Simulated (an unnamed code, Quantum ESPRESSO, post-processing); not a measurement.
# Band line-up of the InP/MgSe(110) superlattice, 5 + 5 layers, a = 5.855 Å, part 6 of 7

Aim: valence and conduction offsets of the InP/MgSe(110) superlattice, 5 + 5 layers, a = 5.855 Å from the line-up of mean potentials.

Quantum ESPRESSO 7.5; plane-wave DFT, LDA, GBRV ultrasoft pseudopotentials; cross-check by the unnamed code with PAW datasets.

So far. Step 10 (Macroscopic average of bulk MgSe): In a crystal the running mean should be flat; that of average.x keeps a ripple of 0.26 eV. The line-up therefore uses an exact Fourier window on the same potential. Step 11 (SCF with pw.x of the superlattice): The run needed 28 iterations to bring the estimated error under 1e-07 Ry; the largest force on any atom, held or free, is 1.19 eV/Å.

## (14) Projections on atomic orbitals

Projections on atomic orbitals tell which layers and orbitals hold the states near the zero of energy.

File pdos.in:

```
&projwfc
  prefix = 'ab'
  outdir = './out'
  filpdos = 'pdos'
  Emin = 3.054
  Emax = 10.054
  DeltaE = 0.05
  ngauss = 0
  degauss = 0.006
/
```

On the command line:

```sh
OMP_NUM_THREADS=1 mpirun -n 4 projwfc.x -in pdos.in > pdos.out
```

Numbers of over 12 decimals in the logs are rounded to 6 here.

What it wrote:

```text
[banner, memory and clock lines left out]
Program PROJWFC v.7.5 starts

          URL

     ./out/ab.save/

     IMPORTANT: XC functional enforced from input :
     Exchange-correlation= PZ
                           (   1   1   0   0   0   0   0)
     Any further DFT definition will be discarded
     Please, verify this is what you really want

     Gaussian broadening (read from input): ngauss,degauss=   0    0.006000

     Calling projwave ....
     one sub-group per band group will be used

     linear algebra parallelized on   4 procs

  Problem Sizes
  natomwfc =          110
  nx       =           55
  nbnd     =          102
  nkstot   =           20
  npwx     =         3684
  nkb      =          365

     Atomic states used for projection
     (read from pseudopotential files):

     state #   1: atom   1 (In ), wfc  1 (l=2 m= 1)
     state #   2: atom   1 (In ), wfc  1 (l=2 m= 2)
     state #   3: atom   1 (In ), wfc  1 (l=2 m= 3)
     state #   4: atom   1 (In ), wfc  1 (l=2 m= 4)
     state #   5: atom   1 (In ), wfc  1 (l=2 m= 5)
     state #   6: atom   1 (In ), wfc  2 (l=0 m= 1)
     state #   7: atom   1 (In ), wfc  3 (l=1 m= 1)
     state #   8: atom   1 (In ), wfc  3 (l=1 m= 2)
     state #   9: atom   1 (In ), wfc  3 (l=1 m= 3)
     state #  10: atom   2 (P  ), wfc  1 (l=0 m= 1)
     state #  11: atom   2 (P  ), wfc  2 (l=1 m= 1)
     state #  12: atom   2 (P  ), wfc  2 (l=1 m= 2)
     state #  13: atom   2 (P  ), wfc  2 (l=1 m= 3)
     state #  14: atom   3 (In ), wfc  1 (l=2 m= 1)
     state #  15: atom   3 (In ), wfc  1 (l=2 m= 2)
     state #  16: atom   3 (In ), wfc  1 (l=2 m= 3)
     state #  17: atom   3 (In ), wfc  1 (l=2 m= 4)
     state #  18: atom   3 (In ), wfc  1 (l=2 m= 5)
     state #  19: atom   3 (In ), wfc  2 (l=0 m= 1)
     state #  20: atom   3 (In ), wfc  3 (l=1 m= 1)
     state #  21: atom   3 (In ), wfc  3 (l=1 m= 2)
     state #  22: atom   3 (In ), wfc  3 (l=1 m= 3)
     state #  23: atom   4 (P  ), wfc  1 (l=0 m= 1)
     state #  24: atom   4 (P  ), wfc  2 (l=1 m= 1)
     state #  25: atom   4 (P  ), wfc  2 (l=1 m= 2)
     state #  26: atom   4 (P  ), wfc  2 (l=1 m= 3)
     state #  27: atom   5 (In ), wfc  1 (l=2 m= 1)
     state #  28: atom   5 (In ), wfc  1 (l=2 m= 2)
     state #  29: atom   5 (In ), wfc  1 (l=2 m= 3)
     state #  30: atom   5 (In ), wfc  1 (l=2 m= 4)
     state #  31: atom   5 (In ), wfc  1 (l=2 m= 5)
     state #  32: atom   5 (In ), wfc  2 (l=0 m= 1)
     state #  33: atom   5 (In ), wfc  3 (l=1 m= 1)
     state #  34: atom   5 (In ), wfc  3 (l=1 m= 2)
     state #  35: atom   5 (In ), wfc  3 (l=1 m= 3)
     state #  36: atom   6 (P  ), wfc  1 (l=0 m= 1)
     state #  37: atom   6 (P  ), wfc  2 (l=1 m= 1)
     state #  38: atom   6 (P  ), wfc  2 (l=1 m= 2)
     state #  39: atom   6 (P  ), wfc  2 (l=1 m= 3)
     state #  40: atom   7 (In ), wfc  1 (l=2 m= 1)
     state #  41: atom   7 (In ), wfc  1 (l=2 m= 2)
     state #  42: atom   7 (In ), wfc  1 (l=2 m= 3)
     state #  43: atom   7 (In ), wfc  1 (l=2 m= 4)
     state #  44: atom   7 (In ), wfc  1 (l=2 m= 5)
     state #  45: atom   7 (In ), wfc  2 (l=0 m= 1)
     state #  46: atom   7 (In ), wfc  3 (l=1 m= 1)
     state #  47: atom   7 (In ), wfc  3 (l=1 m= 2)
     state #  48: atom   7 (In ), wfc  3 (l=1 m= 3)
     state #  49: atom   8 (P  ), wfc  1 (l=0 m= 1)
     state #  50: atom   8 (P  ), wfc  2 (l=1 m= 1)
     state #  51: atom   8 (P  ), wfc  2 (l=1 m= 2)
     state #  52: atom   8 (P  ), wfc  2 (l=1 m= 3)
     state #  53: atom   9 (In ), wfc  1 (l=2 m= 1)
     state #  54: atom   9 (In ), wfc  1 (l=2 m= 2)
     state #  55: atom   9 (In ), wfc  1 (l=2 m= 3)
     state #  56: atom   9 (In ), wfc  1 (l=2 m= 4)
     state #  57: atom   9 (In ), wfc  1 (l=2 m= 5)
     state #  58: atom   9 (In ), wfc  2 (l=0 m= 1)
     state #  59: atom   9 (In ), wfc  3 (l=1 m= 1)
     state #  60: atom   9 (In ), wfc  3 (l=1 m= 2)
     state #  61: atom   9 (In ), wfc  3 (l=1 m= 3)
     state #  62: atom  10 (P  ), wfc  1 (l=0 m= 1)
     state #  63: atom  10 (P  ), wfc  2 (l=1 m= 1)
     state #  64: atom  10 (P  ), wfc  2 (l=1 m= 2)
     state #  65: atom  10 (P  ), wfc  2 (l=1 m= 3)
     state #  66: atom  11 (Mg ), wfc  1 (l=0 m= 1)
     state #  67: atom  11 (Mg ), wfc  2 (l=1 m= 1)
     state #  68: atom  11 (Mg ), wfc  2 (l=1 m= 2)
     state #  69: atom  11 (Mg ), wfc  2 (l=1 m= 3)
     state #  70: atom  11 (Mg ), wfc  3 (l=0 m= 1)
     state #  71: atom  12 (Se ), wfc  1 (l=0 m= 1)
     state #  72: atom  12 (Se ), wfc  2 (l=1 m= 1)
     state #  73: atom  12 (Se ), wfc  2 (l=1 m= 2)
     state #  74: atom  12 (Se ), wfc  2 (l=1 m= 3)
     state #  75: atom  13 (Mg ), wfc  1 (l=0 m= 1)
     state #  76: atom  13 (Mg ), wfc  2 (l=1 m= 1)
     state #  77: atom  13 (Mg ), wfc  2 (l=1 m= 2)
     state #  78: atom  13 (Mg ), wfc  2 (l=1 m= 3)
     state #  79: atom  13 (Mg ), wfc  3 (l=0 m= 1)
     state #  80: atom  14 (Se ), wfc  1 (l=0 m= 1)
     state #  81: atom  14 (Se ), wfc  2 (l=1 m= 1)
     state #  82: atom  14 (Se ), wfc  2 (l=1 m= 2)
     state #  83: atom  14 (Se ), wfc  2 (l=1 m= 3)
     state #  84: atom  15 (Mg ), wfc  1 (l=0 m= 1)
     state #  85: atom  15 (Mg ), wfc  2 (l=1 m= 1)
     state #  86: atom  15 (Mg ), wfc  2 (l=1 m= 2)
     state #  87: atom  15 (Mg ), wfc  2 (l=1 m= 3)
     state #  88: atom  15 (Mg ), wfc  3 (l=0 m= 1)
     state #  89: atom  16 (Se ), wfc  1 (l=0 m= 1)
     state #  90: atom  16 (Se ), wfc  2 (l=1 m= 1)
     state #  91: atom  16 (Se ), wfc  2 (l=1 m= 2)
     state #  92: atom  16 (Se ), wfc  2 (l=1 m= 3)
     state #  93: atom  17 (Mg ), wfc  1 (l=0 m= 1)
     state #  94: atom  17 (Mg ), wfc  2 (l=1 m= 1)
     state #  95: atom  17 (Mg ), wfc  2 (l=1 m= 2)
     state #  96: atom  17 (Mg ), wfc  2 (l=1 m= 3)
     state #  97: atom  17 (Mg ), wfc  3 (l=0 m= 1)
     state #  98: atom  18 (Se ), wfc  1 (l=0 m= 1)
     state #  99: atom  18 (Se ), wfc  2 (l=1 m= 1)
     state # 100: atom  18 (Se ), wfc  2 (l=1 m= 2)
     state # 101: atom  18 (Se ), wfc  2 (l=1 m= 3)
     state # 102: atom  19 (Mg ), wfc  1 (l=0 m= 1)
     state # 103: atom  19 (Mg ), wfc  2 (l=1 m= 1)
     state # 104: atom  19 (Mg ), wfc  2 (l=1 m= 2)
     state # 105: atom  19 (Mg ), wfc  2 (l=1 m= 3)
     state # 106: atom  19 (Mg ), wfc  3 (l=0 m= 1)
     state # 107: atom  20 (Se ), wfc  1 (l=0 m= 1)
     state # 108: atom  20 (Se ), wfc  2 (l=1 m= 1)
     state # 109: atom  20 (Se ), wfc  2 (l=1 m= 2)
     state # 110: atom  20 (Se ), wfc  2 (l=1 m= 3)

[... projections of each state ...]
Lowdin Charges:

     Atom #   1: total charge =  12.6735, s =  1.0183,
     Atom #   1: total charge =  12.6735, p =  1.6783, pz=  0.5309, px=  0.5569, py=  0.5906,
     Atom #   1: total charge =  12.6735, d =  9.9769, dz2=  1.9948, dxz=  1.9945, dyz=  1.9976, dx2-y2=  1.9966, dxy=  1.9934,
     Atom #   2: total charge =   5.6046, s =  1.5855,
     Atom #   2: total charge =   5.6046, p =  4.0191, pz=  1.4485, px=  1.3344, py=  1.2362,
     Atom #   2: total charge =   5.6046, d =  0.0000, dz2=  0.0000, dxz=  0.0000, dyz=  0.0000, dx2-y2=  0.0000, dxy=  0.0000,
     Atom #   3: total charge =  12.6911, s =  1.0142,
     Atom #   3: total charge =  12.6911, p =  1.7027, pz=  0.5707, px=  0.5665, py=  0.5654,
     Atom #   3: total charge =  12.6911, d =  9.9741, dz2=  1.9943, dxz=  1.9934, dyz=  1.9969, dx2-y2=  1.9961, dxy=  1.9933,
     Atom #   4: total charge =   5.2747, s =  1.5220,
     Atom #   4: total charge =   5.2747, p =  3.7527, pz=  1.2489, px=  1.2521, py=  1.2517,
     Atom #   4: total charge =   5.2747, d =  0.0000, dz2=  0.0000, dxz=  0.0000, dyz=  0.0000, dx2-y2=  0.0000, dxy=  0.0000,
     Atom #   5: total charge =  12.6824, s =  1.0152,
     Atom #   5: total charge =  12.6824, p =  1.6933, pz=  0.5633, px=  0.5611, py=  0.5689,
     Atom #   5: total charge =  12.6824, d =  9.9739, dz2=  1.9942, dxz=  1.9933, dyz=  1.9970, dx2-y2=  1.9961, dxy=  1.9933,
     Atom #   6: total charge =   5.2766, s =  1.5216,
     Atom #   6: total charge =   5.2766, p =  3.7549, pz=  1.2591, px=  1.2486, py=  1.2473,
     Atom #   6: total charge =   5.2766, d =  0.0000, dz2=  0.0000, dxz=  0.0000, dyz=  0.0000, dx2-y2=  0.0000, dxy=  0.0000,
     Atom #   7: total charge =  12.6910, s =  1.0142,
     Atom #   7: total charge =  12.6910, p =  1.7027, pz=  0.5707, px=  0.5665, py=  0.5654,
     Atom #   7: total charge =  12.6910, d =  9.9741, dz2=  1.9943, dxz=  1.9934, dyz=  1.9969, dx2-y2=  1.9961, dxy=  1.9933,
     Atom #   8: total charge =   5.2747, s =  1.5220,
     Atom #   8: total charge =   5.2747, p =  3.7527, pz=  1.2488, px=  1.2521, py=  1.2517,
     Atom #   8: total charge =   5.2747, d =  0.0000, dz2=  0.0000, dxz=  0.0000, dyz=  0.0000, dx2-y2=  0.0000, dxy=  0.0000,
     Atom #   9: total charge =  12.6736, s =  1.0183,
     Atom #   9: total charge =  12.6736, p =  1.6784, pz=  0.5309, px=  0.5569, py=  0.5906,
     Atom #   9: total charge =  12.6736, d =  9.9769, dz2=  1.9948, dxz=  1.9945, dyz=  1.9976, dx2-y2=  1.9966, dxy=  1.9934,
     Atom #  10: total charge =   5.6046, s =  1.5855,
     Atom #  10: total charge =   5.6046, p =  4.0192, pz=  1.4486, px=  1.3344, py=  1.2362,
     Atom #  10: total charge =   5.6046, d =  0.0000, dz2=  0.0000, dxz=  0.0000, dyz=  0.0000, dx2-y2=  0.0000, dxy=  0.0000,
     Atom #  11: total charge =   8.6441, s =  2.6446,
     Atom #  11: total charge =   8.6441, p =  5.9995, pz=  1.9998, px=  1.9998, py=  1.9998,
     Atom #  11: total charge =   8.6441, d =  0.0000, dz2=  0.0000, dxz=  0.0000, dyz=  0.0000, dx2-y2=  0.0000, dxy=  0.0000,
     Atom #  12: total charge =   6.9068, s =  1.8130,
     Atom #  12: total charge =   6.9068, p =  5.0939, pz=  1.6108, px=  1.6983, py=  1.7848,
     Atom #  12: total charge =   6.9068, d =  0.0000, dz2=  0.0000, dxz=  0.0000, dyz=  0.0000, dx2-y2=  0.0000, dxy=  0.0000,
     Atom #  13: total charge =   8.6314, s =  2.6317,
     Atom #  13: total charge =   8.6314, p =  5.9996, pz=  1.9999, px=  1.9999, py=  1.9999,
     Atom #  13: total charge =   8.6314, d =  0.0000, dz2=  0.0000, dxz=  0.0000, dyz=  0.0000, dx2-y2=  0.0000, dxy=  0.0000,
     Atom #  14: total charge =   7.2350, s =  1.8643,
     Atom #  14: total charge =   7.2350, p =  5.3707, pz=  1.7946, px=  1.7875, py=  1.7886,
     Atom #  14: total charge =   7.2350, d =  0.0000, dz2=  0.0000, dxz=  0.0000, dyz=  0.0000, dx2-y2=  0.0000, dxy=  0.0000,
     Atom #  15: total charge =   8.6323, s =  2.6327,
     Atom #  15: total charge =   8.6323, p =  5.9997, pz=  1.9999, px=  1.9999, py=  1.9999,
     Atom #  15: total charge =   8.6323, d =  0.0000, dz2=  0.0000, dxz=  0.0000, dyz=  0.0000, dx2-y2=  0.0000, dxy=  0.0000,
     Atom #  16: total charge =   7.2343, s =  1.8637,
     Atom #  16: total charge =   7.2343, p =  5.3707, pz=  1.7888, px=  1.7909, py=  1.7910,
     Atom #  16: total charge =   7.2343, d =  0.0000, dz2=  0.0000, dxz=  0.0000, dyz=  0.0000, dx2-y2=  0.0000, dxy=  0.0000,
     Atom #  17: total charge =   8.6313, s =  2.6317,
     Atom #  17: total charge =   8.6313, p =  5.9996, pz=  1.9999, px=  1.9999, py=  1.9999,
     Atom #  17: total charge =   8.6313, d =  0.0000, dz2=  0.0000, dxz=  0.0000, dyz=  0.0000, dx2-y2=  0.0000, dxy=  0.0000,
     Atom #  18: total charge =   7.2350, s =  1.8643,
     Atom #  18: total charge =   7.2350, p =  5.3707, pz=  1.7946, px=  1.7875, py=  1.7886,
     Atom #  18: total charge =   7.2350, d =  0.0000, dz2=  0.0000, dxz=  0.0000, dyz=  0.0000, dx2-y2=  0.0000, dxy=  0.0000,
     Atom #  19: total charge =   8.6441, s =  2.6446,
     Atom #  19: total charge =   8.6441, p =  5.9995, pz=  1.9998, px=  1.9998, py=  1.9998,
     Atom #  19: total charge =   8.6441, d =  0.0000, dz2=  0.0000, dxz=  0.0000, dyz=  0.0000, dx2-y2=  0.0000, dxy=  0.0000,
     Atom #  20: total charge =   6.9068, s =  1.8130,
     Atom #  20: total charge =   6.9068, p =  5.0938, pz=  1.6108, px=  1.6983, py=  1.7848,
     Atom #  20: total charge =   6.9068, d =  0.0000, dz2=  0.0000, dxz=  0.0000, dyz=  0.0000, dx2-y2=  0.0000, dxy=  0.0000,
     Spilling Parameter:   0.0050
```

Read from the output:

```
spilling of the projection : 0.005
```

The density of states has structure finer than the step of the table below, so its rows give means over 0.2 eV, whole bins alone (the curve runs from -3.00 to 2.85 eV). Peaks (eV: height): -1.75: 13.6.

Gaussian width 0.006 Ry; cut where the computed bands begin to run out. Table of density of states by energy, zero at the Fermi level; means over each step:

energy (eV), density of states (states/eV a cell) and a bar:
```
     -2.8       20.6 ##############################
     -2.6       20.5 ##############################
     -2.4       16.6 ########################
     -2.2       13.9 ####################
     -2.0        9.8 ##############
     -1.8       12.1 ##################
     -1.6        9.4 ##############
     -1.4        8.0 ############
     -1.2        8.4 ############
     -1.0        5.0 #######
     -0.8        4.0 ######
     -0.6        1.6 ##
     -0.4        0.2 
     -0.2        0.0 
      0.0        0.0 
      0.2        0.0 
      0.4        0.2 
      0.6        0.0 
      0.8        0.0 
      1.0        0.7 #
      1.2        1.3 ##
      1.4        4.0 ######
      1.6        5.3 ########
      1.8        8.2 ############
      2.0        9.5 ##############
      2.2       11.8 #################
      2.4       13.1 ###################
      2.6       13.4 ####################
```

Projected DOS an atom over height of the atomic layer and energy from the Fermi level. Columns are the atomic layers from the bottom up.

Ten even steps from '_' (0.00 states/eV) to '@' (1.61 states/eV), each cell a mean:
```
--======--..::..::..
==========..........
==========..__..__..
==------==__________
::......::__________
..........__________
____________________
____________________
____________________
____________________
____________________
____________________
____________________
..........__________
--::--::--__________
++--++--++__________
++==--==++..______..
##++==++##..______..
++++--++++::......::
==++**++==--++++++--
==========++%%@@%%++
====++====**@@%%@@**
```
Columns: height of the atomic layer (Å) from 0 to 18.6; rows upwards: energy from the Fermi level (eV) from -3.00 to 2.85.

Löwdin valence electrons by atom:

| atom | Löwdin valence electrons (e) |
| --- | --- |
| In1 | 12.7 |
| P2 | 5.6 |
| In3 | 12.7 |
| P4 | 5.3 |
| In5 | 12.7 |
| P6 | 5.3 |
| In7 | 12.7 |
| P8 | 5.3 |
| In9 | 12.7 |
| P10 | 5.6 |
| Mg11 | 8.6 |
| Se12 | 6.9 |
| Mg13 | 8.6 |
| Se14 | 7.2 |
| Mg15 | 8.6 |
| Se16 | 7.2 |
| Mg17 | 8.6 |
| Se18 | 7.2 |
| Mg19 | 8.6 |
| Se20 | 6.9 |

The atomic orbitals miss 0.5 % of the occupied states; for empty states the projections can miss much more.

## (15) The line-up

Each edge is taken over its own crystal's mean potential and then placed on the mean potential of those layers in the superlattice:

| crystal | valence top − mean (eV) | conduction bottom − mean (eV) | mean in the superlattice (eV) |
| --- | --- | --- | --- |
| InP | 4.436 | 4.910 | 1.363 |
| MgSe | 1.972 | 4.554 | 2.103 |

Valence offset = (1.972 + 2.103) − (4.436 + 1.363) = -1.724 eV; conduction offset = 0.385 eV.

## (16) The same in the unnamed code of bulk InP

As a check, the same structure is run in the unnamed code.

Level of this step: plane-wave DFT, LDA, unnamed-code PAW (unnamed code).

File input.yaml:

```yaml
crystal:
  lattice:
    - [5.855, 0.0, 0.0]
    - [0.0, 4.1401102038, 0.0]
    - [0.0, 0.0, 4.1401102038]
  atoms:
    - { symbol: In, position: [0.0, 0.0, 0.0] }
    - { symbol: P, position: [0.25, 0.5, 0.0] }
    - { symbol: In, position: [0.5, 0.5, 0.5] }
    - { symbol: P, position: [0.75, 0.0, 0.5] }
kpoints:
  mp_grid: { grid: [6, 8, 8] }
hamiltonian:
  xc: lda
scf:
  occupations: { method: fermi_dirac, width: 0.02 }
  convergence: { dr2_threshold: 1.0e-08 }
output:
  eigenvalues: true
checkpoint:
  write: az.a.run
  compress: false
  write_wavefunctions: false
```

On the command line:

```sh
dft run input.yaml --threads 4 --pin off --max-ram 8192MiB --backend cpu --events-out ev --progress --plain --runs-dir out
```

What it wrote:

```text
[...]
Crystal: 4 atoms, lattice volume = 100.358 Å³
Basis set: ecut = 420 eV, 1923 PW (Γ)
Bands: 22, of which v1, the nominal top of the filled ones, is band 18 counted from 1 (17 counted from 0)
Symmetry: 16 space group operations
[...]
k-points: 60 of 384 (time reversal used)
[...]
SCF iter   1: F=—  HF=-12367.124678 eV  |F-HF|=—  |Δ(HF+E_count)|=         —  Δρ=8.45e-3  dr2=7.50e-2  ethr=1.77e-3  ⟨swp⟩=7.4  Hψ=7110  notcnv=0
[...]
SCF iter   7: F=-12367.099982 eV  HF=-12367.099982 eV  |F-HF|=2.26e-10  |Δ(HF+E_count)|=   2.77e-8  Δρ=1.71e-6  dr2=4.19e-9  ethr=2.78e-11  ⟨swp⟩=5.0  Hψ=4314  notcnv=0
SCF 1 converged in 7 iterations: F = -12367.099982 eV  dr2 = 4.19e-9
[...]
SCF converged after 7 iterations
Free energy (F): -12367.099982 eV
[...]
Internal energy: -12367.099982 eV  (E = F + TS)
E sigma→0 (E₀):  -12367.099982 eV
Entropy (-TS):   -0.000000 eV (-0.000 meV/atom)
Fermi energy:    7.041935 eV
[...]
--- Band table (eV; the first three rows and the last of 60) ---
  k-point 0: bands = [... 14 lower, 4.4125, 6.7805, 6.7809, 6.7809, 7.2796, 8.3763, 8.8972, 10.7391]
  k-point 1: bands = [... 14 lower, 4.5129, 5.5749, 6.4653, 6.7247, 8.2088, 8.6590, 9.5174, 10.6728]
  k-point 2: bands = [... 14 lower, 4.1532, 4.8001, 5.6659, 6.5374, 8.9612, 8.9844, 10.7935, 11.0549]
  k-point 59: bands = [... 14 lower, 3.7638, 3.7638, 3.7924, 3.7924, 10.9607, 10.9607, 11.0587, 11.0587]
```

It took 4.1 s on 4 threads; peak memory 0.39 GiB.

Numbers from this step:

```
free energy         : -12367.1000 eV
Fermi energy        : 7.042 eV
gap by band count   : 0.4987 eV
symmetry operations : 16
```

## (17) The same in the unnamed code of bulk MgSe

input.yaml, the sections that differ from step 16:

```yaml
crystal:
  lattice:
    - [5.855, 0.0, 0.0]
    - [0.0, 4.1401102038, 0.0]
    - [0.0, 0.0, 4.1401102038]
  atoms:
    - { symbol: Mg, position: [0.0, 0.0, 0.0] }
    - { symbol: Se, position: [0.25, 0.5, 0.0] }
    - { symbol: Mg, position: [0.5, 0.5, 0.5] }
    - { symbol: Se, position: [0.75, 0.0, 0.5] }
checkpoint:
  write: az.b.run
  compress: false
  write_wavefunctions: false
# kpoints, hamiltonian, scf, output: as in step 16
```

What it wrote:

```text
[...]
Crystal: 4 atoms, lattice volume = 100.358 Å³
Basis set: ecut = 420 eV, 1923 PW (Γ)
Bands: 32, of which v1, the nominal top of the filled ones, is band 26 counted from 1 (25 counted from 0)
Symmetry: 16 space group operations
[...]
k-points: 60 of 384 (time reversal used)
[...]
SCF iter   1: F=—  HF=-14574.682383 eV  |F-HF|=—  |Δ(HF+E_count)|=         —  Δρ=5.52e-3  dr2=1.19e-2  ethr=1.77e-3  ⟨swp⟩=6.5  Hψ=8603  notcnv=0
[...]
SCF iter   3: F=—  HF=-14574.673251 eV  |F-HF|=—  |Δ(HF+E_count)|=   8.23e-4  Δρ=6.51e-4  dr2=3.43e-4  ethr=6.19e-6  ⟨swp⟩=2.0  Hψ=2888  notcnv=0  defer=52
automatic band count: iteration 3 solves 31 bands in place of 32: the levels show a gap, and the empty bands left out lie too high to hold charge; the band table lists the bands solved (type scf.n_extra_bands for more)
SCF iter   4: F=—  HF=-14574.673226 eV  |F-HF|=—  |Δ(HF+E_count)|=   2.56e-5  Δρ=5.93e-5  dr2=2.95e-6  ethr=6.59e-7  ⟨swp⟩=2.0  Hψ=2138  notcnv=0  defer=52
[...]
SCF iter   7: F=-14574.673227 eV  HF=-14574.673227 eV  |F-HF|=8.44e-10  |Δ(HF+E_count)|=   6.15e-8  Δρ=1.74e-6  dr2=5.00e-9  ethr=1.92e-11  ⟨swp⟩=3.8  Hψ=5081  notcnv=0
SCF 1 converged in 7 iterations: F = -14574.673227 eV  dr2 = 5.00e-9
[...]
SCF converged after 7 iterations
Free energy (F): -14574.673227 eV
[...]
Internal energy: -14574.673227 eV  (E = F + TS)
E sigma→0 (E₀):  -14574.673227 eV
Fermi energy:    5.667767 eV
[...]
--- Band table (eV; the first three rows and the last of 60) ---
  k-point 0: bands = [... 22 lower, 3.1747, 4.3576, 4.3576, 4.3576, 6.9421, 7.5848, 9.1558, 11.4772, ... 1 higher]
  k-point 1: bands = [... 22 lower, 3.2385, 3.7861, 4.2386, 4.3463, 7.5325, 7.9173, 9.5907, 11.2911, ... 1 higher]
  k-point 2: bands = [... 22 lower, 2.8354, 3.4176, 3.8893, 4.2944, 8.5058, 8.5399, 10.7434, 11.0398, ... 1 higher]
  k-point 59: bands = [... 22 lower, 2.3247, 2.3247, 2.8448, 2.8448, 9.4530, 9.4530, 11.6332, 11.6332, ... 1 higher]
```

Run time: 4 s. Hardware: 4 threads; peak memory 0.41 GiB.

This step gave:

```
free energy       : -14574.6732 eV
Fermi energy      : 5.668 eV
gap by band count : 2.584 eV
```

[end of part 6 of 7]

[Logs are printed without paths, hosts, clocks, repeated set-up lines and the standing remarks that a program may print on its own settings, such as how far it seeks lower states.]

[Hosts, paths, dates, database ids (printed as entryN), source tags and the programs' standing remarks are cut or masked in the printed files.]

[Maps of the electrostatic potential energy from the unnamed code leave out the sawtooth potential of an applied field or a dipole correction, so their vacuum need not be flat; planar profiles and work functions include it.]
